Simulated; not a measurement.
# TaAgPt in the AlB2 type: phonon-mediated transition temperature, part 2 of 2

What Tc do the phonons of TaAgPt in the AlB2 type give, and how does it depend on μ*? The cell shown first is a relaxed one, from steps not shown here.

DFT PBE, scalar-relativistic, plane waves, PAW; PAW set soft_1.

So far, log mean phonon energy ħω_log (meV): step 2 (coupling and resistivity: q 3×3×3, k 6×6×9, scattering …) 7.96.

The structure was built from a prototype and need not be the compound's stable phase.

## 3. Resistivity: scattering mesh 12×12×20

The next rung changes the scattering mesh, which samples the Fermi surface.

input.yaml

```yaml
crystal:
  lattice:
    - [4.5724661464, 3.4644e-06, 0.0]
    - [-2.2862360734, 3.9598701085, 0.0]
    - [0.0, 0.0, 2.7682543969]
  atoms:
    - { symbol: Ta, position: [0.0, 0.0, 0.0] }
    - { symbol: Ag, position: [0.3333333333, 0.6666666667, 0.5] }
    - { symbol: Pt, position: [0.6666666667, 0.3333333333, 0.5] }
kpoints:
  mp_grid: { grid: [6, 6, 9] }
hamiltonian:
  xc: pbe
  pseudopotentials: { kind: paw, paw: { folder: soft_1 } }
scf:
  occupations: { method: methfessel_paxton, width: 0.2 }
output:
  eigenvalues: true
phonons:
  method: dfpt
  qmesh: [3, 3, 3]
  temperatures: { t_max: 1000, t_step: 50 }
  qpath:
    path:
      - [[0.0, 0.0, 0.0], [0.5, 0.0, 0.0], [0.33333333, 0.33333333, 0.0], [0.0, 0.0, 0.0], [0.0, 0.0, 0.5], [0.5, 0.0, 0.5], [0.33333333, 0.33333333, 0.5], [0.0, 0.0, 0.5]]
      - [[0.5, 0.0, 0.5], [0.5, 0.0, 0.0]]
      - [[0.33333333, 0.33333333, 0.5], [0.33333333, 0.33333333, 0.0]]
    npoints: 10
  electrical_resistivity:
    mesh: [12, 12, 20]
    temperatures: [20.0, 50.0, 77.0, 100.0, 150.0, 200.0, 300.0, 400.0, 600.0, 800.0]
  superconductivity: { mesh: [12, 12, 20] }
```

On the command line:

```bash
$ dft run input.yaml --threads 4 --pin off --max-ram 12288MiB --backend cpu --events-out ev --progress --plain --runs-dir out
```

Numbers of over 12 decimals in the logs are rounded to 6 here.

What it wrote:

```text
[...]
Crystal: 3 atoms, lattice volume = 50.123 Å³
Basis set: ecut = 420 eV, 963 PW (Γ), exchange–correlation on 64×64×40 points (8 copies of the dense FFT grid, shifted against one another)
Bands: 30, of which v1, the nominal top of the filled ones, is band 25 counted from 1 (24 counted from 0)
Symmetry: 12 space group operations
k-points: 35 of 324 (time reversal used)
[...]
SCF iter   1: F=—  HF=-30056.173755 eV  |F-HF|=—  |Δ(HF+E_count)|=         —  Δρ=2.51e-1  dr2=7.12e1  ethr=3.10e-3  ⟨swp⟩=4.2  Hψ=3399  notcnv=0
[...]
SCF iter  11: F=-30048.976523 eV  HF=-30048.976523 eV  |F-HF|=3.64e-12  |Δ(HF+E_count)|=  3.64e-12  S|Δr|=    0.00e0  Δρ=8.17e-8  dr2=1.98e-12  ethr=1.00e-12  ⟨swp⟩=7.2  Hψ=4583  notcnv=0
SCF 1 converged in 11 iterations: F = -30048.976523 eV  dr2 = 1.98e-12
[...]
SCF iter   2: F=-30048.976523 eV  HF=-30048.976523 eV  |F-HF|=0.00e0  |Δ(HF+E_count)|=   1.58e-7  S|Δr|=    0.00e0  Δρ=1.03e-7  dr2=3.95e-12  ethr=1.00e-12  ⟨swp⟩=6.4  Hψ=4399  notcnv=0
SCF 2 converged in 2 iterations: F = -30048.976523 eV  dr2 = 3.95e-12
[...]
NSCF: frozen V_eff on 35 k-points
[...]
SCF iter   1: F=—  HF=-30056.173755 eV  |F-HF|=—  |Δ(HF+E_count)|=         —  Δρ=2.51e-1  dr2=7.12e1  ethr=3.10e-3  ⟨swp⟩=4.2  Hψ=3399  notcnv=0
[...]
SCF iter  11: F=-30048.976523 eV  HF=-30048.976523 eV  |F-HF|=3.64e-12  |Δ(HF+E_count)|=  3.64e-12  S|Δr|=    0.00e0  Δρ=8.19e-8  dr2=2.01e-12  ethr=1.00e-12  ⟨swp⟩=3.0  Hψ=2712  notcnv=0
SCF 3 converged in 11 iterations: F = -30048.976523 eV  dr2 = 2.01e-12
[...]
SCF converged after 11 iterations
[...]
Free energy (F): -30048.976523 eV
[...]
Internal energy: -30048.981096 eV  (E = F + TS)
E sigma→0 (E₀):  -30048.977666 eV
Entropy (-TS):   0.004573 eV (1.524 meV/atom)
Fermi energy:    19.771726 eV
[...]
--- Band table (eV; the first three rows and the last of 35) ---
  k-point 0: bands = [... 21 lower, 17.8272, 18.2598, 18.2598, 18.4795, 18.4795, 23.6240, 23.6240, 24.8147, ... 1 higher]
  k-point 1: bands = [... 21 lower, 17.6585, 17.6585, 18.3515, 19.2617, 19.2617, 22.9790, 22.9790, 24.8742, ... 1 higher]
  k-point 2: bands = [... 21 lower, 17.0229, 17.0229, 19.8353, 20.3275, 20.3275, 22.0341, 22.0341, 24.9711, ... 1 higher]
  k-point 34: bands = [... 21 lower, 18.2783, 18.3172, 19.4106, 19.9521, 20.7946, 21.3422, 23.0538, 24.0244, ... 1 higher]
[...]
ASR residual: 4.644e-5 → 0.000e0 eV/Å²; symmetrization residual: 8.429e-7 eV/Å²
  ASR residual per site (eV/Å²): 4.64e-5 2.69e-5 6.49e-6
  Γ frequencies (cm⁻¹): 0.00 0.00 0.00 21.98 91.25 120.71 120.71 215.26 215.26
--- Phonons (arbitrary-q DFPT): 6 irreducible q on the 3×3×3 mesh ---
[...]
interpolated dispersion: 93 rows × 9 modes
[...]
--- Electrical resistivity: potentials and phonons of a 3×3×3 supercell ---
[...]
at the Fermi level of each mesh (of a tensor a third of its trace):
[...]
12×12×20                     0.9001              5.6041    0.7359    0.7851           8.610
         6×6×10                     0.8710              5.6340    0.7738    0.8194           7.950
          3×3×5                     0.9140              6.3354    0.9536    0.9547           6.534
  resistivity on the deck's mesh, µΩ·cm:
[...]
20.00     3.1395e-1              no     4.0677e-1     4.0677e-1     1.2831e-1       4.3593e-1         3.5954e-1
     50.00      3.1707e0              no      3.8247e0      3.8247e0      1.8626e0        3.5212e0          3.2387e0
     77.00      6.4865e0              no      7.6760e0      7.6760e0      4.1075e0        6.8591e0          6.5205e0
    100.00      9.2328e0              no      1.0869e1      1.0869e1      5.9602e0        9.6531e0          9.2520e0
    150.00      1.4962e1              no      1.7554e1      1.7554e1      9.7777e0        1.5560e1          1.4969e1
    200.00      2.0556e1              no      2.4096e1      2.4096e1      1.3475e1        2.1374e1          2.0560e1
    300.00      3.1714e1              no      3.7163e1      3.7163e1      2.0817e1        3.3057e1          3.1719e1
    400.00      4.2955e1              no      5.0336e1      5.0336e1      2.8194e1        4.4905e1          4.2964e1
    600.00      6.5359e1              no      7.6579e1      7.6579e1      4.2920e1        6.8650e1          6.5377e1
    800.00      8.7124e1              no      1.0205e2      1.0205e2      5.7262e1        9.1952e1          8.7146e1
[...]
vibrations of 27 cells: unjudged by the run; compare a larger repeat
[...]
--- Superconductivity: potentials and phonons of a 3×3×3 supercell ---
           mesh         λ    ħω_log (meV)  μ* declared at (meV)
       12×12×20    0.7359           8.610               10.781
         6×6×10    0.7738           7.950               10.510
          3×3×5    0.9536           6.534                9.794
  λ by the species' shares of the modes' patterns: Ta 0.3655, Ag 0.1079, Pt 0.2625
[...]
0.08      4.514         4.726         4.433         4.432         4.702         4.692          4.695
      0.10      3.910         4.075         3.730         3.729         3.993         3.986          3.987
      0.12      3.336         3.465         3.090         3.092         3.345         3.342          3.341
      0.13      3.062         3.175         2.795         2.798         3.044         3.044          3.042
      0.14      2.797         2.896         2.516         2.521         2.760         2.762          2.758
      0.16      2.298         2.373         2.008         2.016         2.238         2.246          2.239
      0.20      1.436         1.476         1.189         1.204         1.386         1.403          1.392
[...]
not converged in the mesh (λ): between neighbouring meshes, the two finest first, λ moves by 5.16 % and 23.22 % and the anisotropic transition temperature over the full bandwidth at μ* = 0.13 by 3.70 % and 38.54 %; converged means that the two finest part by at most 2.00 % and 5.00 %
  vibrations of 27 cells: unjudged by the run; compare a larger repeat
[...]
```

Wall time 18 min (4 threads of Arm Neoverse V1, shared host); peak memory 6.5 GiB.

This step gave:

```yaml
resistivity_at_300_k: 31.71 μΩ cm, mean of the axes
coupling_constant_lambda: 0.7359
density_of_states_at_the_fermi_level: 0.9001 states/eV a spin and cell
log_mean_phonon_energy_omega_log: 8.61 meV
transport_coupling_constant_lambda_tr: 0.7194, 0.7194, 0.9166 (xx, yy, zz)
drude_plasma_energy: 4.807, 4.807, 6.928 eV (xx, yy, zz)
resistivity_times_mean_free_path: 12.57, 12.57, 6.399 × 10⁻¹⁶ Ω m² (xx, yy, zz)
second_moment_phonon_energy_omega: 10.78 meV
```

Transition temperatures:

```tsv
μ*	McMillan Tc (K)	Allen–Dynes Tc (K)	isotropic Fermi-surface Tc (K)	isotropic full bandwidth Tc (K)	anisotropic Fermi-surface Tc (K)	anisotropic full bandwidth Tc (K)	anisotropic narrow window Tc (K)
0.08	4.51	4.73	4.43	4.43	4.7	4.69	4.7
0.1	3.91	4.08	3.73	3.73	3.99	3.99	3.99
0.12	3.34	3.46	3.09	3.09	3.34	3.34	3.34
0.13	3.06	3.17	2.8	2.8	3.04	3.04	3.04
0.14	2.8	2.9	2.52	2.52	2.76	2.76	2.76
0.16	2.3	2.37	2.01	2.02	2.24	2.25	2.24
0.2	1.44	1.48	1.19	1.2	1.39	1.4	1.39
```

For the log mean phonon energy ħω_log, step 2 gave 7.96 meV; this run, with scattering mesh 12×12×20, gives 8.61 meV (+8 %).

## 4. Resistivity: q 3×3×3, k 9×9×9, scattering 12×12×16

The next rung changes the k mesh of the density and its response; the scattering mesh, which samples the Fermi surface.

input.yaml: that of step 3 with these lines changed.

```diff
@@ -10,3 +10,3 @@
 kpoints:
-  mp_grid: { grid: [6, 6, 9] }
+  mp_grid: { grid: [9, 9, 9] }
 hamiltonian:
@@ -29,4 +29,4 @@
   electrical_resistivity:
-    mesh: [12, 12, 20]
+    mesh: [12, 12, 16]
     temperatures: [20.0, 50.0, 77.0, 100.0, 150.0, 200.0, 300.0, 400.0, 600.0, 800.0]
-  superconductivity: { mesh: [12, 12, 20] }
+  superconductivity: { mesh: [12, 12, 16] }
```

What it wrote:

```text
[...]
Crystal: 3 atoms, lattice volume = 50.123 Å³
Basis set: ecut = 420 eV, 963 PW (Γ), exchange–correlation on 64×64×40 points (8 copies of the dense FFT grid, shifted against one another)
Bands: 30, of which v1, the nominal top of the filled ones, is band 25 counted from 1 (24 counted from 0)
Symmetry: 12 space group operations
k-points: 60 of 729 (time reversal used)
[...]
SCF iter   1: F=—  HF=-30056.183843 eV  |F-HF|=—  |Δ(HF+E_count)|=         —  Δρ=2.51e-1  dr2=7.12e1  ethr=3.10e-3  ⟨swp⟩=4.1  Hψ=5805  notcnv=0
[...]
SCF iter  11: F=-30048.972996 eV  HF=-30048.972996 eV  |F-HF|=3.64e-12  |Δ(HF+E_count)|=  4.00e-11  S|Δr|=    0.00e0  Δρ=8.02e-8  dr2=2.42e-12  ethr=1.00e-12  ⟨swp⟩=6.0  Hψ=8209  notcnv=0
the search or the solves at the SCF's close seem to have found levels that the self-consistency loop had missed (the run counts 1). By its estimate they hold under 1e-12 electrons; where the run keeps them, the occupations were computed again with them
SCF 1 converged in 11 iterations: F = -30048.972996 eV  dr2 = 2.42e-12
[...]
SCF iter   2: F=-30048.972996 eV  HF=-30048.972996 eV  |F-HF|=3.64e-12  |Δ(HF+E_count)|=   2.98e-8  S|Δr|=    0.00e0  Δρ=1.12e-7  dr2=4.49e-12  ethr=1.00e-12  ⟨swp⟩=6.4  Hψ=7474  notcnv=0
SCF 2 converged in 2 iterations: F = -30048.972996 eV  dr2 = 4.49e-12
[...]
SCF iter   1: F=—  HF=-30056.183843 eV  |F-HF|=—  |Δ(HF+E_count)|=         —  Δρ=2.51e-1  dr2=7.12e1  ethr=3.10e-3  ⟨swp⟩=4.1  Hψ=5805  notcnv=0
[...]
SCF iter  11: F=-30048.972996 eV  HF=-30048.972996 eV  |F-HF|=0.00e0  |Δ(HF+E_count)|=  4.37e-11  S|Δr|=    0.00e0  Δρ=8.00e-8  dr2=2.41e-12  ethr=1.00e-12  ⟨swp⟩=2.0  Hψ=5159  notcnv=0
SCF 3 converged in 11 iterations: F = -30048.972996 eV  dr2 = 2.41e-12
[...]
SCF converged after 11 iterations
[...]
Free energy (F): -30048.972996 eV
[...]
Internal energy: -30048.980060 eV  (E = F + TS)
E sigma→0 (E₀):  -30048.974762 eV
Entropy (-TS):   0.007065 eV (2.355 meV/atom)
Fermi energy:    19.782094 eV
[...]
--- Band table (eV; the first three rows and the last of 60) ---
  k-point 0: bands = [... 21 lower, 17.8234, 18.2570, 18.2570, 18.4709, 18.4709, 23.6127, 23.6127, 24.8142, ... 1 higher]
  k-point 1: bands = [... 21 lower, 17.6545, 17.6545, 18.3475, 19.2542, 19.2542, 22.9690, 22.9690, 24.8737, ... 1 higher]
  k-point 2: bands = [... 21 lower, 17.0195, 17.0195, 19.8306, 20.3188, 20.3188, 22.0250, 22.0250, 24.9706, ... 1 higher]
  k-point 59: bands = [... 21 lower, 18.2733, 18.3111, 19.4057, 19.9435, 20.7903, 21.3412, 23.0450, 24.0171, ... 1 higher]
[...]
ASR residual: 1.229e-4 → 0.000e0 eV/Å²; symmetrization residual: 5.605e-7 eV/Å²
  ASR residual per site (eV/Å²): 4.83e-5 2.88e-5 1.23e-4
  Γ frequencies (cm⁻¹): 0.00 0.00 0.00 29.60 96.08 117.96 117.96 216.49 216.49
--- Phonons (arbitrary-q DFPT): 6 irreducible q on the 3×3×3 mesh ---
[...]
interpolated dispersion: 93 rows × 9 modes
[...]
--- Electrical resistivity: potentials and phonons of a 3×3×3 supercell ---
[...]
at the Fermi level of each mesh (of a tensor a third of its trace):
[...]
12×12×16                     0.9128              5.6660    0.7200    0.7838           9.197
          6×6×8                     0.8598              5.5832    0.6840    0.7523           8.906
          3×3×4                     0.8862              5.6135    0.7865    0.9093           7.888
  resistivity on the deck's mesh, µΩ·cm:
[...]
20.00     2.5949e-1              no     3.2739e-1     3.2739e-1     1.2368e-1       3.7243e-1         2.8251e-1
     50.00      3.0462e0              no      3.6295e0      3.6295e0      1.8797e0        3.3971e0          3.0550e0
     77.00      6.2500e0              no      7.3328e0      7.3328e0      4.0845e0        6.6410e0          6.2055e0
    100.00      8.8942e0              no      1.0386e1      1.0386e1      5.9113e0        9.3470e0          8.8158e0
    150.00      1.4394e1              no      1.6736e1      1.6736e1      9.7104e0        1.5050e1          1.4257e1
    200.00      1.9746e1              no      2.2910e1      2.2910e1      1.3417e1        2.0647e1          1.9557e1
    300.00      3.0385e1             yes      3.5174e1      3.5174e1      2.0805e1        3.1871e1          3.0098e1
    400.00      4.1076e1             yes      4.7501e1      4.7501e1      2.8227e1        4.3240e1          4.0696e1
    600.00      6.2380e1             yes      7.2118e1      7.2118e1      4.2904e1        6.6028e1          6.1818e1
    800.00      8.3147e1             yes      9.6237e1      9.6237e1      5.6966e1        8.8439e1          8.2408e1
[...]
vibrations of 27 cells: unjudged by the run; compare a larger repeat
[...]
--- Superconductivity: potentials and phonons of a 3×3×3 supercell ---
           mesh         λ    ħω_log (meV)  μ* declared at (meV)
       12×12×16    0.7200           9.197               10.905
          6×6×8    0.6840           8.906               10.782
          3×3×4    0.7865           7.888               10.251
  λ by the species' shares of the modes' patterns: Ta 0.3840, Ag 0.1070, Pt 0.2290
[...]
0.08      4.609         4.808         4.548         4.539         4.852         4.840          4.844
      0.10      3.971         4.127         3.824         3.817         4.125         4.117          4.119
      0.12      3.369         3.489         3.163         3.159         3.459         3.455          3.454
      0.13      3.082         3.188         2.857         2.855         3.149         3.147          3.145
      0.14      2.805         2.898         2.568         2.568         2.855         2.855          2.853
      0.16      2.286         2.356         2.041         2.044         2.316         2.320          2.315
      0.20      1.398         1.435         1.193         1.201         1.433         1.443          1.435
[...]
vibrations of 27 cells: unjudged by the run; compare a larger repeat
[...]
```

The job ended after 25 min (4 threads; peak memory 6.5 GiB; 1.7 h of CPU time).

Numbers from this step:

```yaml
zero_point_energy: 0.06900 eV/cell
resistivity_at_300_k: 30.38 μΩ cm, mean of the axes
coupling_constant_lambda: 0.72
density_of_states_at_the_fermi_level: 0.9128 states/eV a spin and cell
log_mean_phonon_energy_omega_log: 9.197 meV
transport_coupling_constant_lambda_tr: 0.7137, 0.7137, 0.9241 (xx, yy, zz)
drude_plasma_energy: 4.871, 4.871, 6.989 eV (xx, yy, zz)
resistivity_times_mean_free_path: 12.2, 12.2, 6.278 × 10⁻¹⁶ Ω m² (xx, yy, zz)
second_moment_phonon_energy_omega: 10.90 meV
```

Transition temperatures:

```tsv
μ*	McMillan Tc (K)	Allen–Dynes Tc (K)	isotropic Fermi-surface Tc (K)	isotropic full bandwidth Tc (K)	anisotropic Fermi-surface Tc (K)	anisotropic full bandwidth Tc (K)	anisotropic narrow window Tc (K)
0.08	4.61	4.81	4.55	4.54	4.85	4.84	4.84
0.1	3.97	4.13	3.82	3.82	4.13	4.12	4.12
0.12	3.37	3.49	3.16	3.16	3.46	3.45	3.45
0.13	3.08	3.19	2.86	2.86	3.15	3.15	3.15
0.14	2.81	2.9	2.57	2.57	2.85	2.86	2.85
0.16	2.29	2.36	2.04	2.04	2.32	2.32	2.32
0.2	1.4	1.43	1.19	1.2	1.43	1.44	1.43
```

The Eliashberg function α²F has structure finer than the step of the table below, so its rows give means over 0.5 meV, whole bins alone (the curve runs from 0.11 to 28.0 meV). Peaks (meV: height): α²F 5.82: 0.657, 9.77: 0.615, 11.08: 0.512, 13.28: 0.355, 14.37: 0.394; α²F tr 5.82: 0.632, 9.77: 0.799, 11.08: 0.658, 13.28: 0.367, 14.37: 0.339, 16.35: 0.384.

Eliashberg function α²F against phonon energy; means over each step:

```tsv
phonon energy (meV)	α²F	α²F tr
0.5	0	0
1.0	1.2e-4	3.0e-5
1.5	6.7e-4	2.1e-4
2.0	0.00191	8.0e-4
2.5	0.00531	0.00279
3.0	0.0151	0.00947
3.5	0.0288	0.0197
4.0	0.0439	0.0299
4.5	0.0601	0.0429
5.0	0.0910	0.0750
5.5	0.318	0.295
6.0	0.429	0.404
6.5	0.138	0.127
7.0	0.0738	0.0685
7.5	0.0544	0.0503
8.0	0.0476	0.0445
8.5	0.112	0.137
9.0	0.333	0.456
9.5	0.473	0.641
10.0	0.566	0.701
10.5	0.432	0.524
11.0	0.451	0.571
11.5	0.437	0.526
12.0	0.309	0.320
12.5	0.231	0.223
13.0	0.269	0.267
13.5	0.280	0.287
14.0	0.223	0.223
14.5	0.298	0.265
15.0	0.212	0.227
15.5	0.205	0.244
16.0	0.226	0.313
16.5	0.234	0.340
17.0	0.158	0.198
17.5	0.0570	0.0539
18.0	0.0198	0.0209
18.5	0.0172	0.0202
19.0	0.0183	0.0226
19.5	0.0235	0.0301
20.0	0.0214	0.0271
20.5	0.0298	0.0380
21.0	0.0119	0.0145
21.5	0.00623	0.00734
22.0	0.00685	0.00860
22.5	0.00923	0.0120
23.0	0.00979	0.0123
23.5	0.0210	0.0243
24.0	0.0217	0.0216
24.5	0.0372	0.0387
25.0	0.0357	0.0388
25.5	0.0256	0.0252
26.0	0.0245	0.0203
26.5	0.0325	0.0270
27.0	0.0441	0.0412
27.5	0.0317	0.0319
```

The Eliashberg function α²F has structure finer than the step of the table below, so its rows give means over 1 meV, whole bins alone (the curve runs from 0.11 to 28.0 meV). Peaks (meV: height): α²F 5.8: 0.657, 9.8: 0.615, 11.1: 0.512, 14.4: 0.394; Ta 9.8: 0.517, 11.1: 0.441, 13.3: 0.249, 14.4: 0.202; Ag 5.8: 0.188, 10.4: 0.0561, 24.7: 0.0334; Pt 5.8: 0.408, 14.4: 0.155.

Eliashberg function α²F against phonon energy; means over each step:

```tsv
phonon energy (meV)	α²F	Ta	Ag	Pt
1	1.7e-4	6.2e-5	2.2e-5	6.6e-5
2	0.00214	6.5e-4	3.7e-4	0.00118
3	0.0155	0.00219	0.00151	0.0118
4	0.0438	0.00593	0.00694	0.0310
5	0.115	0.0161	0.0269	0.0717
6	0.362	0.0387	0.103	0.221
7	0.0790	0.0119	0.0232	0.0440
8	0.0531	0.0147	0.0138	0.0246
9	0.312	0.255	0.0243	0.0328
10	0.529	0.443	0.0458	0.0400
11	0.438	0.374	0.0236	0.0403
12	0.319	0.240	0.0227	0.0555
13	0.270	0.176	0.0266	0.0668
14	0.253	0.138	0.0272	0.0883
15	0.228	0.127	0.0189	0.0819
16	0.225	0.157	0.00990	0.0581
17	0.153	0.122	0.00591	0.0248
18	0.0248	0.00929	0.00519	0.0103
19	0.0192	0.00101	0.00529	0.0129
20	0.0235	7.8e-4	0.00557	0.0172
21	0.0157	4.4e-4	0.00590	0.00935
22	0.00727	3.3e-4	0.00651	4.5e-4
23	0.0118	4.2e-4	0.0107	7.2e-4
24	0.0254	8.9e-4	0.0221	0.00238
25	0.0345	9.5e-4	0.0279	0.00569
26	0.0256	3.2e-4	0.0190	0.00625
27	0.0404	5.7e-4	0.0286	0.0113
```

Anisotropic full-bandwidth solution, weighted at the Fermi level. Gaps:

```tsv
mu*	T (K)	mean gap (meV)	5 % (meV)	95 % (meV)	mean Z
0.1	1.03	0.625	0.483	0.777	1.71
0.1	2.06	0.597	0.461	0.743	1.71
0.1	3.09	0.483	0.372	0.604	1.72
0.1	3.71	0.327	0.252	0.41	1.72
0.13	0.787	0.469	0.351	0.594	1.72
0.13	1.57	0.447	0.334	0.567	1.72
0.13	2.36	0.36	0.27	0.459	1.72
0.13	2.83	0.244	0.182	0.311	1.72
0.16	0.58	0.339	0.245	0.439	1.72
0.16	1.16	0.323	0.233	0.418	1.72
0.16	1.74	0.26	0.187	0.338	1.72
0.16	2.09	0.175	0.126	0.229	1.72
```

Table of dTc/da2F by phonon energy:

```tsv
phonon energy (meV)	dTc/da2F (K/meV)
1	-
2	4.63
3	4.44
4	4.08
5	3.72
6	3.39
7	3.11
8	2.86
9	2.64
10	2.45
11	2.28
12	2.13
13	2.00
14	1.87
15	1.76
16	1.66
17	1.58
18	1.49
19	1.42
20	1.35
21	1.29
22	1.23
23	1.17
24	1.12
25	1.08
26	1.03
27	0.988
```

Table of share of the Fermi-level states by lambda of a state:

```tsv
lambda of a state	share of the Fermi-level states
0.395	2.0e-4
0.423	0
0.451	0.0021
0.480	0
0.508	0.034
0.536	0.02
0.564	0.0734
0.592	0.0553
0.621	0.0412
0.649	0.0606
0.677	0.148
0.705	0.0993
0.733	0.0594
0.762	0.0631
0.790	0.101
0.818	0.066
0.846	0.0526
0.874	0.0181
0.903	0.0811
0.931	0.0215
0.959	2.0e-4
0.987	0.0025
1.020	1.0e-4
1.040	2.0e-4
```

## 5. Summary of results

| Property | Result |
| --- | --- |
| meshes | q 3×3×3, k 9×9×9, scattering 12×12×16 |
| coupling constant λ | 0.72 |
| log mean phonon energy ħω_log | 9.20 meV |
| Allen–Dynes Tc at μ* = 0.1 | 4.13 K |
| Allen–Dynes Tc at μ* = 0.13 | 3.19 K |
| anisotropic Eliashberg Tc at μ* = 0.1 | 4.12 K |
| anisotropic Eliashberg Tc at μ* = 0.13 | 3.15 K |

What this shows: In the last run (PBE, q 3×3×3, k 9×9×9, scattering 12×12×16), with λ = 0.72 and ħω_log = 9.20 meV, Tc at μ* = 0.13 is 3.1 K by McMillan's formula, 3.2 K by Allen and Dynes's and 3.1 K by the anisotropic Eliashberg equations. Raising μ* from 0.10 to 0.16 lowers the Allen–Dynes value from 4.1 to 2.4 K. The mean gap at a quarter of Tc gives 2Δ/k_B Tc = 3.46, against 3.53 in weak-coupling theory. The gap spreads from 0.35 to 0.59 meV over nine tenths of the Fermi surface. By the run's own test λ is not converged in the fine mesh: it moves by 5 % between the two finest, and by up to 47 % in the other runs. The run's transport test calls it not converged in the mesh. In 3 of the runs shown, the last among them, the self-energy step met imaginary modes and the program fell back to plain Fourier phonons, a sign of a lattice near an instability that the q mesh may not hold. Over the runs, λ takes the values 0.758, 0.736 and 0.72, in the order shown. No spin–orbit coupling, which matters for Pt and Ta. The structure is a hand-built model. The compound is a prototype filled by a generator; whether it can be made, and whether it orders so, was not tested. μ* is a typed number, phonons are harmonic, and spin fluctuations are left out; at μ* = 0.13 McMillan's formula turns 1 % in λ into about 2.8 % in Tc.

[Logs are printed without paths, hosts, clocks, repeated set-up lines and the standing remarks that a program may print on its own settings, such as how far it seeks lower states.]

[Hosts, paths, dates, database ids (printed as entryN), source tags and the programs' standing remarks are cut or masked in the printed files.]
